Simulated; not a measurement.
# CeO2/CaF2: band offsets and transmission through a thin layer, part 3 of 3

Is the second crystal in CeO2/CaF2 a barrier for electrons, for holes, or both? The lead is CeO2 fluorite(111) and the layer set into it CaF2 fluorite(111), on a common net of side 3.861 Å (+0.0 % and -0.9 % against typed lattice constants near PBE's). Layer spacings come from each crystal relaxed along the normal on that net, and the joins take bond lengths estimated from both crystals. The first steps treat the bulk crystals alone.

PBE DFT, plane waves, PAW files (the session's first sound run).

So far. Step 11 (Aligning the bands): The valence offset is -2.13 eV. Inside the windows the averaged potential varies by 0.0053 eV at most, within the program's limit of 0.03 eV. By hand: the valence edge lies +4.973 eV from the mean potential in the first crystal and +0.023 eV in the second, and the means differ by +2.822 eV across the join, so the offset is (+0.023) − (+4.973) + (+2.822) = -2.129 eV. Step 13 (Relaxing the interfaces): The largest force component on a free atom ends at 0.014 eV/Å.

## (14) T(E) with relaxed joins, stack CeO2 18 / CaF2 12, barrier thickness 12.84 Å

This step: PBE DFT, plane waves, PAW files; ballistic transmission by layer matching, the first crystal as both leads.

T(E) again on the relaxed positions.

Contents of input.yaml:

```yaml
crystal:
  lattice:
    - [3.861, 0.0, 0.0]
    - [-1.9305, 3.343724084, 0.0]
    - [1.9305, -1.1145746947, 31.7928877612]
  atoms:
    - { symbol: O, position: [-0.0003006973, 0.0003006973, 0.0009023828] }
    - { symbol: Ce, position: [0.3248487009, 0.6751512991, 0.0254538232] }
    - { symbol: O, position: [0.6499252999, 0.3500747001, 0.0502237984] }
    - { symbol: O, position: [0.3002289921, 0.6997710079, 0.0993130238] }
    - { symbol: Ce, position: [0.6252843606, 0.3747156394, 0.1241469181] }
    - { symbol: O, position: [-0.0496602708, 0.0496602708, 0.1489808124] }
    - { symbol: O, position: [0.6004579842, 0.3995420158, 0.1986260475] }
    - { symbol: Ce, position: [-0.0744866473, 0.0744866473, 0.2234599418] }
[... 18 atom lines left out ...]
    - { symbol: F, position: [0.050537484, 0.949462516, 0.8483879126] }
    - { symbol: F, position: [-0.2995219667, 0.2995219667, 0.8985660459] }
    - { symbol: Ca, position: [0.025425965, 0.974574035, 0.9237222914] }
    - { symbol: F, position: [0.3507811978, 0.6492188022, 0.9476566073] }
kpoints:
  mp_grid: { grid: [8, 8, 1] }
scf:
  occupations: { method: fixed }
  max_iter: 120
hamiltonian:
  xc: pbe
output:
  eigenvalues: true
  dos: null
  transmission:
    leads: [[7, 10]]
    kpoints: [[0.0, 0.0], [0.2656, 0.2708]]
    e_range: [-1.5, 3.9]
    de: 0.07
  write_potential: true
  write_density: true
  volumetric_format: npy
checkpoint:
  write: relaxed.run
  compress: false
  write_wavefunctions: false
```

The run is started by

```bash
$ dft run input.yaml --threads 4 --pin off --max-ram 10240MiB --backend cpu --events-out ev --progress --plain --runs-dir out
```

Wall time 42 s (4 threads of Arm Neoverse V2, shared host); peak memory 2.1 GiB.

This step gave:

```yaml
free_energy: -60053.8283 eV
gap_on_the_k_mesh: 1.932 eV
potential_step_in_the_lower_lead: 87.1 meV
```

One spin. Table of transmission, mean over the listed wavevectors by energy, zero at the highest filled level on the SCF mesh:

```
energy (eV)  transmission, mean over the listed wavevectors
      -1.50                                          2.2e-5
      -1.36                                          1.4e-5
      -1.22                                          4.2e-7
      -1.15                                          1.5e-4
      -1.08                                          1.5e-6
      -1.01                                          1.8e-4
      -0.94                                          3.8e-5
      -0.80                                          7.3e-6
      -0.66                                          1.3e-6
      -0.45                                         1.4e-11
      -0.31                                          3.5e-9
      -0.17                                          3.2e-8
      -0.03                                          8.0e-9
       0.11                                               0
       0.25                                               0
       0.39                                               0
       0.53                                               0
       0.67                                               0
       0.81                                               0
       0.95                                               0
       1.09                                               0
       1.30                                               0
       1.44                                               0
       1.58                                               0
       1.72                                               0
       1.86                                               0
       2.00                                          5.3e-7
       2.14                                          3.6e-7
       2.28                                          1.9e-7
       2.42                                          4.5e-8
       2.56                                               0
       2.70                                          1.1e-6
       2.84                                          1.5e-7
       3.05                                         1.7e-10
       3.19                                               0
       3.33                                               0
       3.47                                               0
       3.61                                               0
       3.75                                               0
       3.89                                               0
```

At the listed wavevectors the lead's channels close after -0.03 eV and open again at +1.93 eV (grid energies). At +2.13 eV, 0.2 eV over the upper of these grid energies, the mean transmission is 3.7e-7, and at -0.23 eV it is 1.9e-8. In the worse lead the potential repeats within 87 meV, which the program flags as too much for a lead, so the lead is short or a field runs through it.

## (15) Band offsets on the relaxed joins

This step: Band offsets by the line-up of averaged potentials, PBE DFT, plane waves, PAW files.

The spacings at the joins set the interface dipole, so the alignment is repeated on the relaxed stack.

Contents of align.yaml:

```yaml
offset:
  left: { bulk: { run: CeO2.run }, window: [5.529, 11.844], period: 3.1574 }
  right: { bulk: { run: CaF2.run }, window: [22.429, 26.71], period: 3.2121 }
  interface: { run: relaxed.run, axis: 3 }
```

The run is started by

```bash
$ dft align-bands align.yaml -- --threads 4 --pin off
```

It took 0.08 s on 4 threads.

Numbers from this step:

```yaml
valence_band_offset: -1.855 eV
conduction_band_offset: 3.450 eV
line_up_of_the_mean_potentials: 3.096 eV
climb_of_the_potential_across_the_left_window: -9.94e-6 eV
climb_of_the_potential_across_the_right_window: 0.001382 eV
```

The valence offset is -1.86 eV. The program warns that the averaged potential varies by up to 0.078 eV inside a window, over its limit of 0.03 eV, so these middles are not quite bulk-like. By hand: the valence edge lies +4.973 eV from the mean potential in the first crystal and +0.023 eV in the second, and the means differ by +3.096 eV across the join, so the offset is (+0.023) − (+4.973) + (+3.096) = -1.855 eV.

## (16) The same cell, other settings: basis.ecutwfc = "600 eV"

This step: PBE DFT, plane waves, PAW files; ballistic transmission by layer matching, the first crystal as both leads; changed: basis.ecutwfc = "600 eV".

System of this step: CeO2 (18) / CaF2 (3). The cell holds 21 atoms: 12 O, 6 Ce, 2 F and 1 Ca. Its edges and angles: a = 3.861 Å, b = 3.861 Å, c = 22.269 Å, α = 95.0°, β = 85.0°, γ = 120.0°. Regions: 0: CeO2, 18 atoms (12 O and 6 Ce); 1: CaF2, 3 atoms (2 F and 1 Ca). The structure's axis is c.

This run repeats an earlier one, its twin (the barrier run, CeO2 18 / CaF2 3), with one setting changed (basis.ecutwfc; files written aside). It is meant to test whether the cutoff is converged. Where the input is shown as a difference, that is against the step before, not the twin.

Contents of input.yaml:

```yaml
crystal:
  lattice:
    - [3.861, 0.0, 0.0]
    - [-1.9305, 3.343724084, 0.0]
    - [1.9305, -1.1145746947, 22.1567371192]
  atoms:
    - { symbol: O, position: [0.0, 0.0, 0.0] }
    - { symbol: Ce, position: [0.3214552123, 0.6785447877, 0.0356343631] }
    - { symbol: O, position: [0.6429104246, 0.3570895754, 0.0712687261] }
    - { symbol: O, position: [0.2858316367, 0.7141683633, 0.14250509] }
    - { symbol: Ce, position: [0.607286849, 0.392713151, 0.1781394531] }
    - { symbol: O, position: [-0.0712579387, 0.0712579387, 0.2137738162] }
    - { symbol: O, position: [0.5716632733, 0.4283367267, 0.28501018] }
    - { symbol: Ce, position: [-0.1068815144, 0.1068815144, 0.3206445431] }
    - { symbol: O, position: [0.2145736979, 0.7854263021, 0.3562789062] }
    - { symbol: O, position: [-0.14250509, 0.14250509, 0.42751527] }
    - { symbol: Ce, position: [0.1789501223, 0.8210498777, 0.4631496331] }
    - { symbol: O, position: [0.5004053346, 0.4995946654, 0.4987839962] }
    - { symbol: O, position: [0.1433265467, 0.8566734533, 0.57002036] }
    - { symbol: Ce, position: [0.464781759, 0.535218241, 0.6056547231] }
    - { symbol: O, position: [-0.2137630287, 0.2137630287, 0.6412890862] }
    - { symbol: O, position: [0.4291581833, 0.5708418167, 0.7125254501] }
    - { symbol: Ce, position: [-0.2493866044, 0.2493866044, 0.7481598131] }
    - { symbol: O, position: [0.0720686079, 0.9279313921, 0.7837941762] }
    - { symbol: F, position: [-0.285122896, 0.285122896, 0.855368688] }
    - { symbol: Ca, position: [0.036034304, 0.963965696, 0.8918970881] }
    - { symbol: F, position: [0.3571915039, 0.6428084961, 0.9284254882] }
kpoints:
  mp_grid: { grid: [8, 8, 1] }
scf:
  occupations: { method: fixed }
  max_iter: 120
hamiltonian:
  xc: pbe
output:
  eigenvalues: true
  transmission:
    leads: [[7, 10]]
    kpoints: [[0.0, 0.0], [0.2656, 0.2708]]
    e_range: [-1.5, 3.9]
    de: 0.07
  write_potential: true
  write_density: true
  volumetric_format: npy
basis:
  ecutwfc: "600 eV"
```

The run is started by

```bash
$ dft run input.yaml --threads 4 --pin off --max-ram 10240MiB --backend cpu --events-out ev --progress --plain --runs-dir out
```

Run time: 39 s. Hardware: 4 threads; peak memory 1.9 GiB.

Numbers from this step:

```yaml
free_energy: -49734.4173 eV
fermi_energy: 9.920 eV
gap_on_the_k_mesh: 1.930 eV
potential_step_in_the_lower_lead: 4.1 meV
```

One spin. The transmission, mean over the listed wavevectors by energy, zero at the highest filled level on the SCF mesh:

```
energy (eV)  transmission, mean over the listed wavevectors
      -1.50                                           0.103
      -1.36                                           0.894
      -1.22                                          0.0349
      -1.01                                           0.193
      -0.94                                           0.966
      -0.73                                           0.452
      -0.45                                          1.8e-5
      -0.24                                           0.231
      -0.03                                          0.0562
       0.04                                               0
       0.32                                               0
       0.53                                               0
       0.81                                               0
       1.09                                               0
       1.30                                               0
       1.58                                               0
       1.86                                               0
       2.07                                         0.00808
       2.35                                         0.00634
       2.63                                          0.0707
       2.70                                           0.118
       2.84                                          0.0186
       3.12                                               0
       3.40                                               0
       3.61                                               0
       3.89                                               0
```

The mean transmission between -1.50 and +3.89 eV is 0.0756 against 0.0761 in the twin: no change within 1 %, at 1.9 times the CPU time.

## (17) A check of the settings

This step: PBE DFT, plane waves, PAW files; ballistic transmission by layer matching, the first crystal as both leads; changed: output.transmission.e_range = [-3, 3], output.transmission.de = 0.05.

This run repeats an earlier one, its twin (the barrier run, CeO2 18 / CaF2 3), with two settings changed (output.transmission.e_range, output.transmission.de; files written aside). It is meant to test what the energy window and step decide. Where the input is shown as a difference, that is against the step before, not the twin.

Edit input.yaml of step 16 so:

```diff
@@ -39,4 +39,4 @@
     kpoints: [[0.0, 0.0], [0.2656, 0.2708]]
-    e_range: [-1.5, 3.9]
-    de: 0.07
+    e_range: [-3, 3]
+    de: 0.05
   write_potential: true
@@ -44,3 +44 @@
   volumetric_format: npy
-basis:
-  ecutwfc: "600 eV"
```

Run time: 23 s. Hardware: 4 threads; peak memory 1.2 GiB; 89 s of CPU time.

Numbers from this step:

```
free energy       : -49734.3376 eV
gap on the k-mesh : 1.931 eV
```

One spin. The transmission, mean over the listed wavevectors by energy, zero at the highest filled level on the SCF mesh:

```
energy (eV)  transmission, mean over the listed wavevectors
     -3.000                                           0.615
     -2.850                                           0.733
     -2.800                                          0.0259
     -2.600                                          0.0226
     -2.400                                          0.0193
     -2.200                                           0.110
     -2.000                                           0.122
     -1.800                                          0.0322
     -1.600                                          0.0590
     -1.400                                           0.272
     -1.350                                           0.656
     -1.200                                          0.0375
     -1.000                                           0.284
     -0.950                                           0.956
     -0.800                                           0.582
     -0.600                                          0.0167
     -0.400                                          7.3e-4
     -0.200                                           0.272
      0.000                                          0.0311
      0.200                                               0
      0.400                                               0
      0.600                                               0
      0.800                                               0
      1.000                                               0
      1.200                                               0
      1.400                                               0
      1.600                                               0
      1.800                                               0
      2.000                                         0.00792
      2.200                                          0.0223
      2.400                                         0.00290
      2.600                                          0.0925
      2.800                                          0.0136
      3.000                                          4.6e-4
```

The mean transmission between -1.50 and +2.98 eV (each run's own grid, so a coarse step samples sharp features differently) is 0.0783 against 0.0914 in the twin: a change of -14 %.

## (18) Results

```json
{
 "valence-band offset (barrier less lead)": "-2.13 eV",
 "conduction-band offset (barrier less lead)": "3.18 eV",
 "valence-band offset, relaxed joins": "-1.86 eV",
 "conduction-band offset, relaxed joins": "3.45 eV"
}
```

In words: On joins as laid the valence offset is -2.13 eV and the conduction offset +3.18 eV. The second crystal's gap straddles the lead's (type I), so it is a barrier for electrons and for holes. Relaxing the joins leaves the cell's gap unchanged within 5 meV. The offsets join the lowest edges, whatever their valley, so carriers of one wavevector can meet a higher barrier. On relaxed joins the offsets are -1.86 and +3.45 eV, of the same type. A semilocal functional narrows gaps, and that error enters the offsets. The transmission is the mean over the listed wavevectors alone, without spin-orbit coupling.

[Logs are printed without paths, hosts, clocks, repeated set-up lines and the standing remarks that a program may print on its own settings, such as how far it seeks lower states.]

[Hosts, paths, dates, database ids (printed as entryN), source tags and the programs' standing remarks are cut or masked in the printed files.]
